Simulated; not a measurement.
# Effective band structure of MgMnBr4 (Mg on 50 % of the Mn sites, one arrangement), part 2 of 2

Wanted: the spectral function A(k,E) of MgMnBr4 (Mg on 50 % of the Mn sites, one arrangement) along the parent's path.

DFT, PBEsol, plane-wave PAW, default files, scalar-relativistic.

So far: Set-up; Relaxation; Unfolding onto the small cell.

The structure was built from a prototype and need not be the compound's stable phase.

In doubt: warnings of the run leave room for a lower electronic state, so energies may not be the lowest and differences between runs may mislead.

**3. Unfolding onto the small cell (continued)**

ELF in the ac plane at fractional y = 0.000, with atoms of Mg and Mn within 0.2 Å of it. It is the smooth field of the valence electrons, not physical close to the nuclei.

Values, 11 rows by 16 columns, each cell a mean:
```
0.30 0.18 0.48 0.80 0.83 0.84 0.77 0.41 0.06 0.05 0.12 0.13 0.15 0.12 0.13 0.33
0.11 0.52 0.85 0.64 0.30 0.69 0.88 0.61 0.09 0.06 0.31 0.54 0.70 0.72 0.45 0.15
0.16 0.58 0.84 0.59 0.48 0.81 0.78 0.30 0.07 0.50 0.83 0.75 0.64 0.84 0.77 0.32
0.13 0.29 0.57 0.75 0.73 0.58 0.26 0.04 0.31 0.81 0.84 0.29 0.24 0.79 0.67 0.23
0.54 0.38 0.16 0.18 0.13 0.08 0.04 0.03 0.27 0.74 0.87 0.82 0.82 0.63 0.27 0.38
0.81 0.49 0.19 0.40 0.58 0.64 0.54 0.19 0.05 0.24 0.43 0.42 0.31 0.16 0.33 0.75
0.31 0.25 0.60 0.81 0.67 0.82 0.87 0.59 0.09 0.02 0.07 0.20 0.31 0.25 0.22 0.35
0.15 0.54 0.83 0.43 0.15 0.68 0.86 0.49 0.06 0.24 0.65 0.80 0.82 0.79 0.55 0.22
0.17 0.60 0.85 0.83 0.80 0.81 0.56 0.11 0.18 0.72 0.86 0.44 0.26 0.77 0.76 0.32
0.12 0.18 0.44 0.56 0.42 0.23 0.06 0.03 0.36 0.82 0.86 0.58 0.64 0.86 0.62 0.17
0.32 0.30 0.06 0.19 0.25 0.28 0.20 0.05 0.12 0.52 0.74 0.76 0.71 0.49 0.16 0.32
```
Columns run along a (7.3 Å), rows up along c (7.6 Å). Atoms in or near the plane, at fractional coordinates: Mg at (0.00, 0.00), Mn at (0.00, 0.50).

The spectra weight each projected shell by its atomic cross section (Dirac–Hartree–Slater) and angular factor, for unpolarised light with the analyser at 90° from the beam. Broadening, on top of any smearing of the DOS itself: a Gaussian of 0.6 eV and a Lorentzian of 0.2 eV plus 0.08 times the binding energy (full widths), Fermi edge at 300 K. Curves are cut 10 eV under the photon energy, above any shell that the free atom's threshold puts out of reach, or at the lower edge of the window: 11.2 eV at 21.2 eV, 17.1 eV at 60 eV, 17.1 eV at 1486.7 eV and 17.1 eV at 5414.7 eV. A star in tables and legends marks shells that hold the states left over by the projection (0.9 % of the filled ones), a stand-in for orbitals that the files don't project on. Dipole terms alone, which is rough above 3 keV; no background, satellites or final-state effects.

Share of each shell in the spectrum's area (%), by photon energy:

```tsv
shell	21.2 eV	60 eV	1486.7 eV	5414.7 eV
Br 4s	0.0	9.8	32.6	52.8
Br 4p	94.3	12.4	62.1	45.7
Mn 3d	5.6	76.8	4.2	0.5
```

Cross sections used, in Mb an electron:

```tsv
shell	21.2 eV	60 eV	1486.7 eV	5414.7 eV
Br 4s	-	0.093	0.0013	9.5e-5
Br 4p	3.2	0.057	8.7e-4	3.2e-5
Mn 3d	1.2	1.3	2.8e-4	1.6e-6
```

States with weight above 0.08 nearest the zero at Γ of the zone, within the window kept, -5.2 to 7.2 eV (levels that the program groups as degenerate share a row):

```tsv
E (eV)	weight, total	spin
-1.51	0.48	up
-1.51	1.00	up
-1.51	1.00	up
-1.43	1.00	down
-1.43	1.00	down
-1.34	1.00	up
-1.26	1.00	down
-0.15	0.54	up
-0.07	0.56	up
1.57	0.44	down
```

States with weight above 0.08 nearest the zero at M of the zone, within the window kept, -5.2 to 7.2 eV (levels that the program groups as degenerate share a row):

```tsv
E (eV)	weight, total	spin
-2.18	0.40	down
-1.97	0.50	up
-1.96	0.67	down
-1.68	0.50	up
-1.56	0.51	up
-0.29	0.47	up
-0.08	0.54	up
1.72	0.54	down
1.80	0.47	down
2.25	0.50	down
```

States with weight above 0.08 nearest the zero at A of the zone, within the window kept, -5.2 to 7.2 eV (levels that the program groups as degenerate share a row):

```tsv
E (eV)	weight, total	spin
-1.88	0.49	down
-1.69	0.50	up
-1.61	1.00	up
-1.60	1.00	up
-1.52	1.00	down
-1.52	1.00	down
-1.41	0.48	up
-0.05	0.58	up
-0.01	0.52	up
1.55	0.43	down
```

The largest force component on a free atom is 0.009 eV/Å, so the atoms are at rest for these settings too.

**4. Other settings**

This step: DFT, PBEsol, plane-wave PAW, default files, scalar-relativistic; changed: scf.mixing.algorithm = "broyden", scf.mixing.beta = 0.5, scf.mixing.ndim = 8, basis.ecutrho_ratio = 4.

Some settings are changed to see whether the read-outs move.

The input, input.yaml:

```yaml
crystal:
  lattice:
    - [-1.906875, 3.3028043837, -6.23375]
    - [-1.906875, 3.3028043837, 6.23375]
    - [7.6275, 0.0, 0.0]
  atoms:
    - { symbol: Br, position: [0.7869602703, 0.5477982739, 0.3326209643] }
    - { symbol: Br, position: [0.2858741271, 0.0463419437, 0.3338924875] }
    - { symbol: Br, position: [0.7858741271, 0.5463419437, 0.8338924875] }
    - { symbol: Br, position: [0.2869602703, 0.0477982739, 0.8326209643] }
    - { symbol: Br, position: [0.2141258729, 0.4536580563, 0.1661075125] }
    - { symbol: Br, position: [0.7130397297, 0.9522017261, 0.1673790357] }
    - { symbol: Br, position: [0.2130397297, 0.4522017261, 0.6673790357] }
    - { symbol: Br, position: [0.7141258729, 0.9536580563, 0.6661075125] }
    - { symbol: Mg, position: [0.0, 0.0, 0.0] }
    - { symbol: Mn, position: [0.5, 0.5, 0.0], spin: 4.0 }
    - { symbol: Mn, position: [0.0, 0.0, 0.5], spin: 4.0 }
    - { symbol: Mg, position: [0.5, 0.5, 0.5] }
magnetization:
  spin_polarized: true
kpoints:
  mp_grid: { grid: [4, 4, 4] }
scf:
  occupations: { method: fermi_dirac, width: 0.02 }
  n_extra_bands: 17
  mixing: { algorithm: broyden, beta: 0.5, ndim: 8 }
hamiltonian:
  xc: pbesol
  pseudopotentials: { kind: paw }
output:
  forces: true
  stress: true
  eigenstates:
    kpoints:
      - [0.0, 0.0, 0.0]
      - [0.0, 0.0, 0.25]
      - [0.0, 0.0, 0.5]
      - [0.0, 0.0, -0.25]
      - [0.1666665, 0.1666665, -0.166667]
      - [0.333333, 0.333333, -0.333334]
      # [... 8 more points ...]
      - [-0.3333335, -0.3333335, -0.166667]
      - [-0.166667, -0.166667, -0.333334]
    e_range: [-12.0, 8.0]
    unfold: { supercell_matrix: [[0, 1, -1], [0, 1, 1], [2, 0, 0]] }
basis:
  ecutrho_ratio: 4
```

The run is started by

```
$ dft run input.yaml --threads 4 --pin off --max-ram 12288MiB --backend cpu --events-out ev --progress --plain --runs-dir out
```

Elapsed: 51 s, on 4 threads of Arm Neoverse V2, shared host; peak memory 1.5 GiB; 3.3 min of CPU time.

A(k,E), total, spin up over k along the path and E. Zero: valence-band maximum.

Ten even steps from '_' (0.0 eV⁻¹) to '@' (4.7 eV⁻¹), each cell a mean:
```
__::::..__::__::::::______::::::==::__
______..::..____::__________::____::==
__::::::::____..::::______--..::::__..
..__..::::....______..::==....::....__
__..______________..__::________..____
..__________________..________________
______________________________________
______________________________________
::::....::____....::::::::..__........
__....____..::..__..______......______
@@##++--::::--::==##@@##**++----::----
------====::::======--++++++****##----
..::::--++**++==--::....::::----::++--
....--==----======......--==--....::++
::::::::..::::::::::::::____..----==--
________________________________..____
______________________________________
______________________________________
______________________________________
______________________________________
______________________________________
______________________________________
```
Columns: k along the path (Å⁻¹) from 0 to 4.60 (not evenly spaced); rows upwards: E (eV) from -10.9 to 7.05.

Peaks of A(k,E) at the labelled points: for each region the eleven nearest the zero at most, each over 6 % of that point's highest, and the highest may be left out; weight and spread sum the levels within three half widths or 0.3 eV, so near peaks share levels. Peaks of the spectral function, the first 40 of 66 rows:

```tsv
point	weight on	E (eV)	A (1/eV)	weight near the peak	rms spread of levels (eV)
Γ	total	-3.63	3.671	1.007	0.029
Γ	total	-2.51	4.54	2.276	0.148
Γ	total	-2.31	3.953	2.377	0.186
Γ	total	-2.25	3.907	2.963	0.205
Γ	total	-2.01	5.612	1.664	0.1
Γ	total	-1.47	15.92	6.95	0.109
Γ	total	-0.11	3.65	1.102	0.04
Γ	total	1.57	1.959	0.442	0
Γ	total	2.05	4.314	1.094	0.018
Γ	total	2.89	6.507	2.037	0.055
Γ	total	3.21	4.176	1.455	0.133
M	total	-2.77	8.392	4.046	0.173
M	total	-2.51	5.44	3.926	0.147
M	total	-2.19	3.057	2.472	0.204
M	total	-1.97	5.332	2.064	0.166
M	total	-1.67	3.219	1.678	0.169
M	total	-1.59	3.092	1.009	0.059
M	total	-0.29	2.222	1.015	0.104
M	total	-0.09	2.457	1.015	0.104
M	total	1.75	3.21	1.013	0.044
M	total	2.25	2.19	0.501	0
M	total	2.97	3.058	1	0.047
K	total	-3.07	8.8	2.861	0.071
K	total	-2.63	6.773	2.556	0.101
K	total	-2.45	4.659	2.865	0.154
K	total	-2.25	2.218	1.19	0.126
K	total	-1.91	2.781	1.539	0.156
K	total	-1.69	3.489	1.397	0.113
K	total	-0.57	2.285	0.892	0.078
K	total	-0.43	2.163	0.892	0.078
K	total	1.99	3.379	1.461	0.104
K	total	2.19	2.703	1.461	0.104
K	total	2.69	3.667	0.973	0.024
A	total	-3.99	4.33	0.988	0.012
A	total	-3.61	4.389	1.017	0.003
A	total	-2.65	8.058	3.292	0.114
A	total	-2.37	4.708	3.25	0.176
A	total	-2.15	3.748	2.661	0.192
A	total	-1.95	5.209	2.136	0.156
A	total	-1.57	13.88	4.974	0.072
```

Edge weights, by row:

```tsv
state (among the solved points)	E (eV)	k1	k2	k3	weight
valence top	-0.009	0	0	0.5	0.523
valence top	-0.009	0.5	0.5	0	0.477
conduction bottom	1.555	0.5	0.5	0	0.568
conduction bottom	1.555	0	0	0.5	0.432
```

The two runs compared:

```tsv
quantity	this run	base run	difference
gap on the k-mesh (eV)	1.5550	1.5550	-2.3e-5
```

The gap on the k-mesh moves by 0.00 eV at most against the base run, and the converged energy is the same to the last digits.

**5. Outcome**

```json
{"least gap of the main run, on its meshes and path": "1.56 eV", "valence top among the solved points": "-0.01 eV, weight 0.52 at (0.00, 0.00, 0.50) of the small cell's zone", "conduction bottom among the solved points": "1.55 eV, weight 0.57 at (0.50, 0.50, 0.00) of the small cell's zone", "weight of the stored levels near the edges (6 eV each way at most) held by levels of under half a state": "23 %, in 16.4 levels a point", "strongest listed peak within 13 eV of the zero, at 1486.7 eV": "2.3 eV binding, mostly Br 4p", "strongest listed peak within 13 eV of the zero, at 21.2 eV": "2.3 eV binding, mostly Br 4p", "Mn 3d centre of the filled part": "-2.34 eV (5.4 states an atom)"}
```

In words: In MgMnBr4 (Mg on 50 % of the Mn sites, one arrangement), 43 % of the unfolded weight of the stored levels near the edges (6 eV each way at most) lies in levels of weight 0.8 or more, which follow one band of the small cell, and 23 % in levels under 0.5 (counting the strongest levels, 40 or so a point); close or degenerate levels can share a band's weight without a visible splitting, and the cell has a gap of 1.56 eV. At 21.2 eV the valence spectrum has its highest listed peak within 10.8 eV at 2.3 eV (Br 4p). At 1486.7 eV the valence spectrum has its highest listed peaks within 13 eV at 2.3 eV (Br 4p) and 4.1 eV (Br 4p). The shell named is the one with most of the intensity, cross sections included, not always the one with most states there. In the main run, from 1486.7 eV towards hard X-rays the Br 4s share grows by 20 points, as its cross section falls more slowly with photon energy than those of the shells it gains on. The state is magnetic, reached from one typed start; no other magnetic start was tried. The spectra rest on a 4×4×4 mesh, so closely spaced maxima can be ripples of the mesh. The metal moments are parallel here, while many such compounds order antiferromagnetically, which changes gaps and band edges. Semilocal Kohn–Sham gaps are too small. Point labels of the unfolded spectra are those of the small cell's ideal zone; band tables of other cells use their own zones, and a strained cell shifts the points a little. In an ordered cell, fractional weights come from the new period, which folds the small cell's bands onto each other and mixes them.

[Logs are printed without paths, hosts, clocks, repeated set-up lines and the standing remarks that a program may print on its own settings, such as how far it seeks lower states.]

[Hosts, paths, dates, database ids (printed as entryN), source tags and the programs' standing remarks are cut or masked in the printed files.]

[Maps of the electrostatic potential energy from the program leave out the sawtooth potential of an applied field or a dipole correction, so their vacuum need not be flat; work functions include it.]
